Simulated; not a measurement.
# Calculated records

Simulated STM of W2CCl2 MXene, 2 layers, AB. The cell holds 10 atoms: 4 Cl, 4 W and 2 C. Its edges and angles: a = 2.996 Å, b = 2.996 Å, c = 32.904 Å, α = 90.0°, β = 90.0°, γ = 120.0°. Vacuum lies along c. The calculation used plane-wave DFT, LDA, built-in PAW; Tersoff-Hamann images (and 4 further levels or steps), with cutoff 420 eV, 24×24×1 k-mesh, Fermi-Dirac occupations, smearing width 0.05 eV, surface W2CCl2 MXene, 2 layers, AB, biases (-1.2, -2, -2.8, 1.2, 2, 2.8) V, heights (3, 5) Å in one of its runs. The work function is 4.37 eV and the filled states, sample bias -1.2 V, setpoint the mean density at 3 Å are corrugation 0.065 Å, highest over Cl. The filled states, sample bias -1.2 V, setpoint the mean density at 5 Å are corrugation 0.0041 Å, too flat to name a site, the filled states, sample bias -2 V, setpoint the mean density at 3 Å are corrugation 0.071 Å, highest over Cl and the filled states, sample bias -2 V, setpoint the mean density at 5 Å are corrugation 0.0049 Å, too flat to name a site. The filled states, sample bias -2.8 V, setpoint the mean density at 3 Å are corrugation 0.078 Å, highest over Cl and the filled states, sample bias -2.8 V, setpoint the mean density at 5 Å are corrugation 0.0056 Å, too flat to name a site. The empty states, sample bias +1.2 V, setpoint the mean density at 3 Å are corrugation 0.096 Å, highest over Cl, the empty states, sample bias +1.2 V, setpoint the mean density at 5 Å are corrugation 0.031 Å, highest over W and the empty states, sample bias +2 V, setpoint the mean density at 3 Å are corrugation 0.091 Å, highest over Cl. The empty states, sample bias +2 V, setpoint the mean density at 5 Å are corrugation 0.023 Å, highest over W, the empty states, sample bias +2.8 V, setpoint the mean density at 3 Å are corrugation 0.100 Å, highest over Cl and the empty states, sample bias +2.8 V, setpoint the mean density at 5 Å are corrugation 0.017 Å, highest over W. It took 6 runs, 4 min in all on 4 threads of Arm Neoverse V2, shared host (the runs of this entry). The bright spots lie over Cl in the filled states and over Cl or, by bias and height, over W in the empty states, with corrugations from 0.0041 to 0.100 Å. Between 3 and 5 Å the density falls as exp(−2κz) with κ from 1.03 to 1.29 Å⁻¹, so the current drops by a factor of 7.9 to 13 per ångström. The program's warnings: xc potential rough in thin density. The main runs have no spin polarisation; a magnetic state could lie lower and would change these results. Spin-orbit coupling is left out, which matters for the bands of elements this heavy. The MXene's terminations sit over the metal atoms of its far layer; the site over carbon or nitrogen, which some compounds prefer, was not run.

```xyz
10
Lattice="2.9957 0.0000 0.0000 -1.4979 2.5944 0.0000 0.0000 0.0000 32.9040" Properties=species:S:1:pos:R:3
Cl    0.0000    1.7296    8.5000
W     1.4979    0.8648   10.3792
C     0.0000    0.0000   11.6256
W     0.0000    1.7296   12.8718
Cl    1.4979    0.8648   14.7515
Cl    1.4979    0.8648   18.1525
W     0.0000    0.0000   20.0321
C     0.0000    1.7296   21.2784
W     1.4979    0.8648   22.5248
Cl    0.0000    0.0000   24.4040
```

[Logs are printed without paths, hosts, clocks, repeated set-up lines and the standing remarks that a program may print on its own settings, such as how far it seeks lower states.]

[Hosts, paths, dates, database ids (printed as entryN), source tags and the programs' standing remarks are cut or masked in the printed files.]
